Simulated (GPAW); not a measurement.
# Magnetic state of Fe4 on W4 110 from several starts, part 2 of 2

Wanted: the moments of Fe4 on W4 110 and the energy of each order that was tried.

GPAW 26.7.0; PBE; plane waves with GPAW's PAW setups, scalar-relativistic.

So far. Step 2 (Start 1: ferro ++++): After 53 cycles the largest moment stands at 2.75 μB.

### Step 3. Run 2 (ferri +++-)

Another pattern of signs weighs the neighbour shells otherwise.

The input, order2.py:

```python
import json
import numpy as np
from ase import Atoms
from ase.parallel import paropen, parprint
from gpaw import GPAW

atoms = Atoms(['W', 'W', 'W', 'W', 'Fe', 'Fe', 'Fe', 'Fe'],
    cell=[[1.5825, -2.237993, 0.0],
         [1.5825, 2.237993, 0.0],
         [0.0, 0.0, 25.6625]],
    scaled_positions=[[0.0, 0.0, 0.233804],
         [0.5, 0.5, 0.321],
         [0.0, 0.0, 0.408196],
         [0.5, 0.5, 0.495393],
         [0.0, 0.0, 0.571449],
         [0.5, 0.5, 0.636364],
         [0.0, 0.0, 0.70128],
         [0.5, 0.5, 0.766196]],
    pbc=True,
    magmoms=[0.0, 0.0, 0.0, 0.0, 2.6, 2.6, 2.6, -2.6])
atoms.calc = GPAW(mode={'name': 'pw', 'ecut': 450},
    xc='PBE',
    kpts={'size': (18, 18, 1), 'gamma': True},
    occupations={'name': 'fermi-dirac', 'width': 0.05},
    convergence={'density': 1e-05, 'energy': 1e-05},
    maxiter=250,
    mixer={'name': 'pulay', 'beta': 0.03, 'nmaxold': 8, 'weight': 100},
    symmetry={'tolerance': 1e-4},
    txt='order2.txt')
e = atoms.get_potential_energy(force_consistent=True)
res = {'free_energy': e, 'energy_sigma0': atoms.get_potential_energy(), 'fermi_energy': atoms.calc.get_fermi_level()}
res['moments'] = atoms.get_magnetic_moments().tolist()
res['total'] = atoms.get_magnetic_moment()
parprint('site moments (muB):', np.round(res['moments'], 3))
parprint(f"total moment: {res['total']:.3f} muB")
parprint(f'free energy: {e:.6f} eV')
atoms.calc.write('order2.gpw')
with paropen('results.json', 'w') as f:
    json.dump(res, f)
```

Started as:

```
$ OMP_NUM_THREADS=1 mpirun -n 4 gpaw python order2.py > order2.log
```

Numbers of over 12 decimals in the logs are rounded to 6 here.

Output:

```text
site moments (muB): [ 2.000e-03  1.000e-03 -3.000e-03 -8.800e-02  2.127e+00  2.457e+00
  2.078e+00 -2.524e+00]
total moment: 3.906 muB
free energy: -78.398219 eV

--- order2.txt ---
Input parameters:
  mode=PW(ecut=450),
  convergence={'density': 1e-05, 'energy': 1e-05},
  kpts=MonkhorstPack(size=(18, 18, 1), gamma=True),
  maxiter=250,
  mixer=Pulay(name='pulay', nmaxold=8, beta=0.03, weight=100, sigma=0.015, g_ss=None),
  occupations=Occupations(name='fermi-dirac', width=0.05),
  symmetry=Symmetry(tolerance=0.0001),
  xc=XC(name='PBE')

Diagonalizing LCAO Hamiltonian
Converting LCAO to pw mode

           Fe

       Fe

           Fe

       Fe

           W

       W

           W

       W

Atoms  # Å, Bohr magnetons
|   | symbol |        x |        y |         z |    initial magnetic moments |
|---|--------|----------|----------|-----------|-----------------------------|
| 0 |      W | 0.000000 | 0.000000 |  5.999995 | ( 0.0000,  0.0000,  0.0000) |
| 1 |      W | 1.582500 | 0.000000 |  8.237663 | ( 0.0000,  0.0000,  0.0000) |
| 2 |      W | 0.000000 | 0.000000 | 10.475330 | ( 0.0000,  0.0000,  0.0000) |
| 3 |      W | 1.582500 | 0.000000 | 12.713023 | ( 0.0000,  0.0000,  0.0000) |
| 4 |     Fe | 0.000000 | 0.000000 | 14.664810 | ( 0.0000,  0.0000,  2.6000) |
| 5 |     Fe | 1.582500 | 0.000000 | 16.330691 | ( 0.0000,  0.0000,  2.6000) |
| 6 |     Fe | 0.000000 | 0.000000 | 17.996598 | ( 0.0000,  0.0000,  2.6000) |
| 7 |     Fe | 1.582500 | 0.000000 | 19.662505 | ( 0.0000,  0.0000, -2.6000) |

Unit cell  # Å
| periodic |        x |         y |         z |   lengths |     angles |
|----------|----------|-----------|-----------|-----------|------------|
|      yes | 1.582500 | -2.237993 |  0.000000 |  2.740970 |  90.000000 |
|      yes | 1.582500 |  2.237993 |  0.000000 |  2.740970 |  90.000000 |
|      yes | 0.000000 |  0.000000 | 25.662500 | 25.662500 | 109.471222 |

Number of symmetries: 4

BZ-sampling:
  Number of BZ points: 324
  Number of IBZ points: 91

  Monkhorst-Pack size: [18, 18, 1]
  Monkhorst-Pack shift: [0.027778, 0.027778, 0.0]

Plane wave coefficients: 3996
Cutoff: 450.000000 eV

Spin-components: 2 (collinear spins)
Bands:           60
Projectors:      48
Spin-degeneracy: 1
Datatype:        complex128

Parallelization:
  kpt:    4
  domain: 1
  band:   1

Density:
  Valence electrons: 88.0
  Components: 2
  Grid points: [ 14  14 126]
  Charge: 0.0  # |e|

Potential:
  Grid points: [ 14  14 126]

[... setups left out ...]
Reference energy: -1893564.505020  # eV

eigensolver:
  PPCG
  Converge bands: occupied
  niter=2

density mixing:
  Pulay-Mixer
  Linear mixing parameters: 0.03
  Old densities: 8
  Fourier metric: weight=100, sigma=0.015

occupation numbers:
  Fermi-Dirac:
    width: 0.0500  # eV

poisson solver:
  ecut: 3600.000000  # eV

xc functional:
  name: PBE with 2 nearest neighbor stencil

convergence criteria:
- Maximum integral of absolute [dens]ity change: 1e-05 electrons / valence electron
- Maximum [total energy] change in last 3 cyles: 1e-05 eV / valence electron
- Maximum integral of absolute [eigenst]ate change: 4e-08 eV^2 / valence electron
maximum number of iterations: 250

SCF iterations
|iter     |      energy | eigst |  dens |  magmom |
|---------|-------------|-------|-------|---------|
|iter:   1|       0s |  -87.121642 | +0.23 |       |  +5.2074|
|iter:   2|      19s | -210.875821 | +0.95 | -0.73 |  +5.1182|
|iter:   3|      37s |  -83.454486 | -0.36 | -0.32 |  +5.1070|
|iter:   4|      55s |  -79.666823 | -1.33 | -0.90 |  +5.0996|
|iter:   5|      74s |  -79.494850 | -2.54 | -1.12 |  +5.0934|
|iter:   6|      92s |  -79.178495 | -2.73 | -1.13 |  +5.0708|
|iter:   7|     110s |  -78.608868 | -1.86 | -1.16 |  +4.9836|
|iter:   8|     129s |  -78.292231 | -1.44 | -1.23 |  +4.7873|
|iter:   9|     147s |  -78.297550 | -2.74 | -1.40 |  +4.7627|
|iter:  10|     165s |  -78.215144 | -2.34 | -1.41 |  +4.6449|
[... 38 iterations left out ...]
|iter:  49|     830s |  -78.368764c| -7.56c| -4.46 |  +3.9076|
|iter:  50|     838s |  -78.368761c| -7.75c| -4.54 |  +3.9073|
|iter:  51|     847s |  -78.368760c| -8.07c| -4.61 |  +3.9071|
|iter:  52|     855s |  -78.368759c| -8.20c| -4.65 |  +3.9069|
|iter:  53|     863s |  -78.368758c| -8.27c| -4.70 |  +3.9066|
|iter:  54|     872s |  -78.368757c| -8.26c| -4.77 |  +3.9063|
|iter:  55|     880s |  -78.368755c| -8.34c| -4.84 |  +3.9059|
|iter:  56|     889s |  -78.368753c| -8.28c| -4.91 |  +3.9057|
|iter:  57|     897s |  -78.368753c| -8.51c| -4.99 |  +3.9057|
|iter:  58|     905s |  -78.368753c| -9.00c| -5.01c|  +3.9057|

Converged in 58 steps
Energy contributions relative to reference atoms: (reference = -1893564.505020)

Energy contributions:
  Kinetic:          51.602672
  Coulomb:         -53.328277
  Zero:              0.547235
  External:          0.000000
  Xc:              -77.160917
  Entropy:          -0.058932
  Spinorbit:         0.000000
  ----------------------------
  Free energy:     -78.398219
  Extrapolated:    -78.368753

dipole moment: (-39.117283, -0.000000, 0.058790)  # |e|*Ang

Total magnetic moment: (0.000000, 0.000000, 3.905713)

Local magnetic moments
|        x |        y |         z |
|----------|----------|-----------|
| 0.000000 | 0.000000 |  0.002036 |  # W    0
| 0.000000 | 0.000000 |  0.000873 |  # W    1
| 0.000000 | 0.000000 | -0.002949 |  # W    2
| 0.000000 | 0.000000 | -0.088285 |  # W    3
| 0.000000 | 0.000000 |  2.126778 |  # Fe   4
| 0.000000 | 0.000000 |  2.456746 |  # Fe   5
| 0.000000 | 0.000000 |  2.077603 |  # Fe   6
| 0.000000 | 0.000000 | -2.523841 |  # Fe   7

Fermi level: 5.943
Eigenvalues  # (at kpt = [-0.000, -0.000, 0.000])
| band index |      eig [eV] | occ [0-1] |      eig [eV] | occ [0-1] |
|------------|---------------|-----------|---------------|-----------|
|          0 |       -68.031 |     1.000 |       -68.031 |     1.000 |
|        ... |               |           |               |           |
|         38 |         4.573 |     1.000 |         5.226 |     1.000 |
|         39 |         4.584 |     1.000 |         5.288 |     1.000 |
|         40 |         4.637 |     1.000 |         5.389 |     1.000 |
|         41 |         4.714 |     1.000 |         5.820 |     0.922 |
|         42 |         4.753 |     1.000 |         5.829 |     0.908 |
|         43 |         5.138 |     1.000 |         6.205 |     0.005 |
|         44 |         5.213 |     1.000 |         6.336 |     0.000 |
|         45 |         5.391 |     1.000 |         6.598 |     0.000 |
|         46 |         5.586 |     0.999 |         6.602 |     0.000 |
|         47 |         5.939 |     0.520 |         6.738 |     0.000 |
|         48 |         6.187 |     0.008 |         6.831 |     0.000 |
|         49 |         6.531 |     0.000 |         6.977 |     0.000 |
|         50 |         6.921 |     0.000 |         6.999 |     0.000 |
|         51 |         6.957 |     0.000 |         7.240 |     0.000 |
|         52 |         7.094 |     0.000 |         7.688 |     0.000 |
|        ... |               |           |               |           |
|         59 |         8.849 |     0.000 |         8.777 |     0.000 |

No gap
No difference between direct/indirect transitions
```

The job ended after 16 min (4 MPI ranks of Arm Neoverse V1, shared host; peak memory 1.6 GiB; 62 min of CPU time).

Spin moment in the augmentation sphere by atom:

```csv
atom,spin moment in the augmentation sphere (μB)
W1,0.00
W2,0.00
W3,0.00
W4,-0.09
Fe5,2.13
Fe6,2.46
Fe7,2.08
Fe8,-2.52
```

Numbers from this step:

```yaml
magnetization: 3.906 μB
final_state: ferrimagnetic
```

It lies 105 meV a seeded atom over the first start, and its largest moment is 2.52 μB against 2.75 μB.

### Step 4. Start 3: no spin polarisation

A run without seeds gives the energy of the state without moments.

nospin.py is the script of step 3 with these lines changed:

```diff
@@ -18,4 +18,3 @@
          [0.5, 0.5, 0.766196]],
-    pbc=True,
-    magmoms=[0.0, 0.0, 0.0, 0.0, 2.6, 2.6, 2.6, -2.6])
+    pbc=True)
 atoms.calc = GPAW(mode={'name': 'pw', 'ecut': 450},
@@ -28,11 +27,7 @@
     symmetry={'tolerance': 1e-4},
-    txt='order2.txt')
+    txt='nospin.txt')
 e = atoms.get_potential_energy(force_consistent=True)
 res = {'free_energy': e, 'energy_sigma0': atoms.get_potential_energy(), 'fermi_energy': atoms.calc.get_fermi_level()}
-res['moments'] = atoms.get_magnetic_moments().tolist()
-res['total'] = atoms.get_magnetic_moment()
-parprint('site moments (muB):', np.round(res['moments'], 3))
-parprint(f"total moment: {res['total']:.3f} muB")
 parprint(f'free energy: {e:.6f} eV')
-atoms.calc.write('order2.gpw')
+atoms.calc.write('nospin.gpw')
 with paropen('results.json', 'w') as f:
```

Started as:

```
$ OMP_NUM_THREADS=1 mpirun -n 4 gpaw python nospin.py > nospin.log
```

Output:

```text
free energy: -76.729861 eV

--- nospin.txt ---
Input parameters:
  mode=PW(ecut=450),
  convergence={'density': 1e-05, 'energy': 1e-05},
  kpts=MonkhorstPack(size=(18, 18, 1), gamma=True),
  maxiter=250,
  mixer=Pulay(name='pulay', nmaxold=8, beta=0.03, weight=100, sigma=0.015, g_ss=None),
  occupations=Occupations(name='fermi-dirac', width=0.05),
  symmetry=Symmetry(tolerance=0.0001),
  xc=XC(name='PBE')

[...]
|        ... |               |           |
|         39 |         5.102 |     2.000 |
|         40 |         5.184 |     2.000 |
|         41 |         5.294 |     2.000 |
|         42 |         5.404 |     1.999 |
[...]
|         52 |         6.817 |     0.000 |
|         53 |         7.311 |     0.000 |
|         54 |         7.533 |     0.000 |
|        ... |               |           |
|         56 |         8.093 |     0.000 |

No gap
No difference between direct/indirect transitions

[key lines of the parts left out:]
Free energy:     -76.729861
Converged in 45 steps
dipole moment: (-39.157341, 0.000000, 0.011391)  # |e|*Ang
Fermi level: 5.787
```

Run time: 6 min. Hardware: 4 MPI ranks; peak memory 1.2 GiB.

Read from the output:

```
final state : non-magnetic (no spin polarisation)
```

It lies 522 meV a seeded atom over the first start.

### Step 5. Ranking

These are free energies at a smearing of 0.05 eV, so its entropy term is in the differences. They are divided by the number of seeded atoms, so that cells of unlike size compare.

Orders:

```csv
start,final state,typed order kept,energy over the lowest (meV a seeded atom),largest site moment (μB),net moment (μB a primitive cell),mesh matched,CPU time (s)
ferro ++++,ferromagnetic,yes,0,2.75,9.49,yes,3673
ferri +++-,ferrimagnetic,yes,104.9,2.524,3.906,yes,3736
no spin polarisation,non-magnetic,-,522,0,0,yes,1436
```

### Step 6. Summary of results

```
lowest state found                 : ferromagnetic (typed ferro ++++)
largest site moment                : 2.75 μB
next state                         : ferrimagnetic, 105 meV a seeded atom higher
energy gained by spin polarisation : 522 meV a seeded atom
```

**Reading.** The lowest state found is ferromagnetic, reached from the start ferro ++++, with moments up to 2.75 μB. The next state costs 105 meV a seeded atom. Only 3 starts are shown; other collinear patterns, canted and longer-period orders are not.

[Logs and program files are shortened in this print: banners, set-up blocks, solver, clock and traceback lines can be left out without a mark of their own.]

[Logs are printed without paths, hosts, clocks, repeated set-up lines and the standing remarks that a program may print on its own settings, such as how far it seeks lower states.]

[Hosts, paths, dates, database ids (printed as entryN), source tags and the programs' standing remarks are cut or masked in the printed files.]

[Where a cell is said to come from a database of computed structures, the database is the Materials Project.]
